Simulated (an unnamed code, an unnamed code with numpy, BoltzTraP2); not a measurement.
# Carriers in CdBr2 (invented, fluorite type), part 2 of 2

Wanted: the gap, valleys, effective masses and constant-relaxation-time transport of CdBr2 (invented, fluorite type).

unnamed code; DFT PBE, scalar-relativistic, plane waves, PAW.

So far, gap on the ground-state mesh (eV): step 2 (a first look on a coarse mesh) 0.260; step 3 (relaxation) 0.243; step 4 (tight relaxation) 0.244; step 5 (bands over the whole zone) 0.244; step 6 (curvature at the band edges) 0.244.

**7. Transport from the interpolated bands**

Boltzmann transport with one relaxation time: doping only moves the chemical potential, and τ drops out of the Seebeck and Hall coefficients.

This step: DFT PBE, scalar-relativistic, plane waves, PAW (unnamed code with numpy post-processing).

This step gave:

```
hole density-of-states mass at 300 K     : 7.69 m_e, all valleys
electron density-of-states mass at 300 K : 0.115 m_e, all valleys; rough where light
gap used                                 : 0.2442 eV
```

Rigid bands, constant relaxation time; rows that the mesh does not resolve are left out; x, y and z agree. Transport, by row, the first 40 of 44 rows:

```
T (K)  doping (cm^-3, + holes)  mu - E_VBM (eV)  S x (uV/K)  sigma/tau x (1/(Ω m s))  kappa_e/tau x (W/(m K s))  S² sigma/tau x (W/(m K² s))  R_H, B along z (cm³/C)  Lorenz number (1e-8 V²/K²)  conductivity mass (m_e)  minority/majority carriers  mean S with tau ~ 1/DOS (uV/K)
  300                 -1.00e21             1.52        -8.3                  5.41e19                    3.95e14                       3.73e9                -0.00548                        2.43                    0.521                    1.60e-26                             7.4
  300                 -3.00e20            1.045       -12.8                  2.72e19                    1.98e14                       4.46e9                 -0.0201                        2.43                    0.311                    5.00e-18                             5.7
  300                 -1.00e20           0.7247       -22.6                  1.29e19                    9.28e13                       6.55e9                 -0.0617                         2.4                    0.219                    3.60e-12                             0.4
  300                 -3.00e19           0.4976       -42.5                  5.05e18                    3.59e13                       9.11e9                  -0.208                        2.37                    0.167                     7.80e-8                           -11.3
  300                 -1.00e18           0.2542      -214.4                  2.33e17                    1.68e12                      1.07e10                   -6.07                         2.4                    0.125                       0.028                          -182.2
  300                 -1.00e17           0.2111      -256.5                  6.16e16                    1.95e12                       4.05e9                   -21.9                        10.6                        -                         0.6                            -298
  300                  1.00e17           0.1977      -186.8                  4.20e16                    2.65e12                       1.47e9                   -28.9                          21                        -                        0.61                          -338.7
  300                  1.00e18           0.1614       410.4                  3.54e16                    3.15e12                       5.97e9                   -9.42                        29.6                        -                       0.038                          -446.5
  300                  3.00e18           0.1338       581.3                  7.96e16                    1.70e12                      2.69e10                  -0.121                        7.12                     1.07                      0.0045                          -470.3
  300                  1.00e19           0.1026       521.5                  2.55e17                    1.58e12                      6.93e10                   0.174                        2.07                     1.11                     4.10e-4                           -25.8
  300                  3.00e19           0.0738       430.9                  7.61e17                    3.62e12                      1.41e11                  0.0645                        1.59                     1.11                     4.50e-5                           322.5
  300                  1.00e20           0.0412       327.8                  2.53e18                    1.18e13                      2.72e11                  0.0194                        1.55                     1.11                     3.80e-6                           306.7
  300                  3.00e20           0.0084       233.6                  7.57e18                    3.67e13                      4.13e11                 0.00626                        1.62                     1.12                     3.60e-7                             221
  300                  1.00e21          -0.0392       134.3                  2.47e19                    1.38e14                      4.46e11                  0.0016                        1.87                     1.14                     1.70e-8                           120.5
  600                 -3.00e20            1.038         -27                  2.69e19                    3.89e14                      1.97e10                 -0.0202                        2.41                    0.314                     7.90e-9                             6.5
  600                 -1.00e20           0.7161       -44.8                  1.26e19                    1.78e14                      2.54e10                 -0.0623                        2.35                    0.223                     1.20e-5                            -4.5
  600                 -3.00e19           0.4854       -81.3                  4.91e18                    6.67e13                      3.24e10                  -0.209                        2.27                    0.173                      0.0034                           -38.3
  600                 -1.00e19            0.364      -121.1                  2.07e18                    3.88e13                      3.04e10                  -0.556                        3.12                        -                       0.097                           -96.6
  600                 -3.00e18           0.3103      -120.1                  1.24e18                    4.68e13                      1.79e10                  -0.924                        6.27                        -                         0.5                            -138
  600                 -1.00e18           0.2959      -106.9                  1.08e18                    5.26e13                      1.23e10                   -1.04                        8.13                        -                         0.8                          -151.7
  600                 -1.00e17           0.2897       -98.1                  1.02e18                    5.56e13                       9.80e9                   -1.08                         9.1                        -                        0.98                          -157.8
  600                  1.00e17           0.2884       -95.9                  1.01e18                    5.63e13                       9.25e9                   -1.09                        9.33                        -                        0.98                          -159.1
  600                  1.00e18           0.2826       -84.9                  9.54e17                    5.94e13                       6.88e9                   -1.13                        10.4                        -                        0.81                          -165.1
  600                  3.00e18           0.2707       -54.4                  8.63e17                    6.62e13                       2.55e9                   -1.18                        12.8                        -                        0.54                            -178
  600                  1.00e19           0.2385        87.2                  7.34e17                    8.21e13                       5.58e9                   -1.02                        18.6                        -                        0.18                          -215.5
  600                  3.00e19           0.1899       335.8                  9.47e17                    7.35e13                      1.07e11                  -0.254                        12.9                        -                       0.031                          -272.3
  600                  1.00e20           0.1279       384.7                  2.49e18                    5.20e13                      3.69e11                 3.58e-4                        3.48                     1.13                      0.0031                          -269.5
  600                  3.00e20           0.0675       310.1                  7.26e18                    8.87e13                      6.98e11                  0.0042                        2.04                     1.17                     3.30e-4                           -11.8
  600                  1.00e21          -0.0078       213.6                  2.38e19                    2.82e14                      1.09e12                 0.00129                        1.97                     1.18                     2.30e-5                           144.6
  900                 -3.00e20            1.026       -40.7                  2.65e19                    5.64e14                      4.40e10                 -0.0205                        2.36                    0.319                     1.20e-5                             6.2
  900                 -1.00e20           0.7021       -66.5                  1.23e19                    2.57e14                      5.46e10                 -0.0628                        2.32                    0.229                      0.0024                           -14.5
  900                 -3.00e19           0.4834       -96.2                  5.29e18                    1.61e14                      4.89e10                   -0.18                        3.38                        -                        0.12                           -62.1
  900                 -1.00e19           0.4083       -84.1                  3.62e18                    1.98e14                      2.56e10                  -0.266                        6.08                        -                        0.52                           -90.9
  900                 -3.00e18           0.3852       -68.1                  3.23e18                    2.23e14                      1.49e10                  -0.292                        7.66                        -                        0.83                          -101.9
  900                 -1.00e18            0.379       -62.1                  3.13e18                    2.30e14                      1.21e10                  -0.298                        8.16                        -                        0.94                            -105
  900                 -1.00e17           0.3763       -59.3                  3.10e18                    2.34e14                      1.09e10                    -0.3                        8.38                        -                        0.99                          -106.4
  900                  1.00e17           0.3757       -58.6                  3.09e18                    2.34e14                      1.06e10                  -0.301                        8.43                        -                        0.99                          -106.7
  900                  1.00e18            0.373       -55.6                  3.05e18                    2.38e14                       9.43e9                  -0.303                        8.66                        -                        0.94                          -108.1
  900                  3.00e18           0.3673       -48.6                  2.97e18                    2.45e14                       7.01e9                  -0.307                        9.17                        -                        0.83                          -111.2
  900                  1.00e19           0.3488       -20.2                  2.76e18                    2.71e14                       1.13e9                  -0.314                        10.9                        -                        0.57                          -121.4
```

Mean of the diagonal. The Seebeck coefficient by p-type doping:

```
p-type doping (cm^-3)  300 K (μV/K)  600 K (μV/K)  900 K (μV/K)
               1.0e17          -187         -95.9         -58.6
               1.0e18           410         -84.9         -55.6
               3.0e18           581         -54.4         -48.6
               1.0e19           522          87.2         -20.2
               3.0e19           431           336          76.3
               1.0e20           328           385           288
               3.0e20           234           310           336
               1.0e21           134           214           260
```

The density of states by energy, zero at the valence-band maximum; read off at these points:

energy (eV), density of states (states/eV/cell) and a bar:
```
    -1.50       1.98 #############
    -1.40       2.75 ##################
    -1.30       2.79 ###################
    -1.20       2.65 ##################
    -1.10       2.67 ##################
    -1.00       2.86 ###################
    -0.90       3.10 #####################
    -0.80       3.43 #######################
    -0.70       3.61 ########################
    -0.60       3.64 ########################
    -0.50       4.01 ###########################
    -0.46       4.10 ###########################
    -0.40       3.93 ##########################
    -0.30       4.28 ############################
    -0.20       4.42 #############################
    -0.18       4.50 ##############################
    -0.10       2.17 ##############
     0.00       0.59 ####
     0.10       0.00 
     0.20       0.00 
     0.30       0.01 
     0.40       0.01 
     0.50       0.01 
     0.60       0.03 
     0.70       0.03 
     0.80       0.05 
     0.90       0.05 
     1.00       0.06 
     1.10       0.10 #
     1.20       0.11 #
     1.30       0.12 #
     1.40       0.13 #
     1.50       0.18 #
     1.60       0.22 #
     1.70       0.33 ##
```

The hot, lightly doped rows show conduction by both carriers. Its onset is set by the gap, which a semilocal level does not get right.

Settings: bands on 14×14×14 points, 692 star functions (5 a point), sums on 90×90×90; no shift of the gap.

The thermal density-of-states mass of electrons, 0.12 mₑ, agrees with 0.11 mₑ from the curvature and the valley count.

**8. BoltzTraP2**

A public code on the same bands checks the own sums.

This step: DFT PBE, scalar-relativistic, plane waves, PAW; rigid bands, constant relaxation time (BoltzTraP2 26.3.1).

The run is started by

```console
btp2 -vv -n 2 interpolate -m 3 -e -0.1 -E 0.1 boltztrap.boltztrap
btp2 -vv -n 2 integrate interpolation.bt2 300:801:250
```

Run time: 4.2 s. Hardware: 2 threads of Arm Neoverse V1, shared host; peak memory 0.4 GiB.

Resolved: 1.6 or more steps of the interpolation mesh to the thermal or Fermi wavevector, and some 400 points in the thermal shell; interpolated between the rows of .condtens and .halltens to the stated doping; x, y and z agree. Transport, by row:

```
T (K)  doping (cm^-3, + holes)  mu - E_VBM (eV)  S x (uV/K)  sigma/tau x (1/(Ω m s))  kappa_e/tau x (W/(m K s))  R_H xyz, B along z (cm³/C)  resolved by the mesh
  300                 -1.00e21            1.522       -25.1                  4.89e19                    4.30e14                     -0.0059                   yes
  300                 -3.00e20            1.043        -5.4                  3.26e19                    1.61e14                     -0.0168                    no
  300                 -1.00e20           0.7204         9.9                  1.02e19                    1.00e14                       -0.08                    no
  300                 -3.00e19           0.4871         8.2                  5.18e18                    2.98e13                      -0.209                    no
  300                 -1.00e19           0.3737      -103.5                  1.65e18                    1.58e13                      -0.746                    no
  300                 -1.00e18           0.2565      -234.1                  2.66e17                    1.13e12                       -5.18                    no
  300                  1.00e18           0.1618       417.7                  3.51e16                    3.07e12                        -7.8                   yes
  300                  1.00e19           0.1032       520.5                  2.56e17                    1.60e12                       0.175                   yes
  300                  3.00e19           0.0744         430                  7.65e17                    3.67e12                      0.0644                   yes
  300                  1.00e20           0.0417       326.9                  2.55e18                    1.19e13                      0.0194                   yes
  300                  3.00e20           0.0088       233.2                  7.60e18                    3.70e13                     0.00624                   yes
  300                  1.00e21          -0.0389       134.3                  2.48e19                    1.37e14                     0.00157                    no
  550                 -1.00e21            1.515       -17.5                  5.28e19                    7.41e14                    -0.00559                   yes
  550                 -3.00e20            1.039       -21.8                  2.80e19                    3.33e14                     -0.0194                    no
  550                 -1.00e20           0.7169       -38.8                  1.19e19                    1.80e14                     -0.0667                    no
  550                 -3.00e19           0.4836         -64                  4.84e18                    6.43e13                      -0.216                    no
  550                 -1.00e19           0.3615      -125.3                  1.99e18                    2.93e13                      -0.589                    no
  550                 -1.00e18           0.2854      -119.8                  8.99e17                    3.65e13                        -1.3                    no
  550                  1.00e18           0.2666         -89                  7.36e17                    4.38e13                        -1.5                    no
  550                  1.00e19           0.2173       149.9                  5.60e17                    6.14e13                       -1.12                   yes
  550                  3.00e19             0.17       382.7                  8.59e17                    4.75e13                      -0.161                   yes
  550                  1.00e20           0.1124       381.6                  2.48e18                    3.84e13                     0.00653                   yes
  550                  3.00e20           0.0566       299.3                  7.30e18                    7.80e13                     0.00457                   yes
  550                  1.00e21          -0.0141         202                  2.39e19                    2.60e14                      0.0013                   yes
  800                 -1.00e21            1.504       -23.3                  5.31e19                    1.05e15                     -0.0056                   yes
  800                 -3.00e20            1.031       -35.5                  2.68e19                    5.01e14                     -0.0202                   yes
  800                 -1.00e20           0.7065       -59.3                  1.22e19                    2.35e14                      -0.064                    no
  800                 -3.00e19           0.4775       -93.5                  4.98e18                    1.14e14                      -0.199                    no
  800                 -1.00e19           0.3872       -95.5                  3.01e18                    1.26e14                      -0.341                    no
  800                 -1.00e18           0.3503       -71.5                  2.41e18                    1.55e14                      -0.411                    no
  800                  1.00e18            0.343       -62.8                  2.31e18                    1.62e14                      -0.422                    no
  800                  1.00e19           0.3144       -11.8                  2.01e18                    1.94e14                      -0.441                    no
  800                  3.00e19           0.2698       125.8                  1.86e18                    2.32e14                      -0.335                   yes
  800                  1.00e20           0.1957         332                  2.86e18                    1.94e14                     -0.0525                   yes
  800                  3.00e20           0.1181       333.2                  7.31e18                    1.69e14                     7.69e-4                   yes
  800                  1.00e21           0.0237       247.4                  2.37e19                    3.71e14                     0.00122                   yes
```

Where its mesh resolves the carriers it lies within 17 µV/K of the own sums, in the mean over directions.

**9. What came out**

```yaml
gap: 0.244 eV, indirect
valence_band_maximum: X
conduction_band_minimum: Γ
electron_masses_m: 0.11, 0.11, 0.11
hole_masses_m: 0.441, 21.7, 21.7
hole_valleys: 3
seebeck_coefficient_at_300_k_p_type_1e19_cm_minus3_x_y_z: 522, 522, 522 µV/K
```

**Reading.** CdBr2 (invented, fluorite type) has an indirect gap of 0.24 eV at this level, from X to Γ, with conductivity masses of 0.11 mₑ (from the curvature) for electrons and 1.3 mₑ for holes. The conduction valley is nearly isotropic. At 1e20 cm⁻³ and 300 K the power factor over τ is larger for holes, by a factor of 42; equal relaxation times are assumed, which favours heavy bands. At low doping and high temperature, carriers excited across this gap cut the Seebeck coefficient and raise the Lorenz number. BoltzTraP2 and the finer own interpolation differ by 1 µV/K in the median over 6 shared points, 17 at most. Semilocal functionals usually give gaps that are too small, and light masses that are too light along with them. Spin–orbit coupling is left out, which can shift and split bands of the heavier elements. The structure was built on a prototype and is not known to exist; its stability against other structures was not tested. An elastic constant combination is negative: this structure is mechanically unstable.

[Launcher and loader lines and one remark on files are left out of these logs.]

[Logs are printed without paths, hosts, clocks, repeated set-up lines and the standing remarks that a program may print on its own settings, such as how far it seeks lower states.]

[Hosts, paths, dates, database ids (printed as entryN), source tags and the programs' standing remarks are cut or masked in the printed files.]
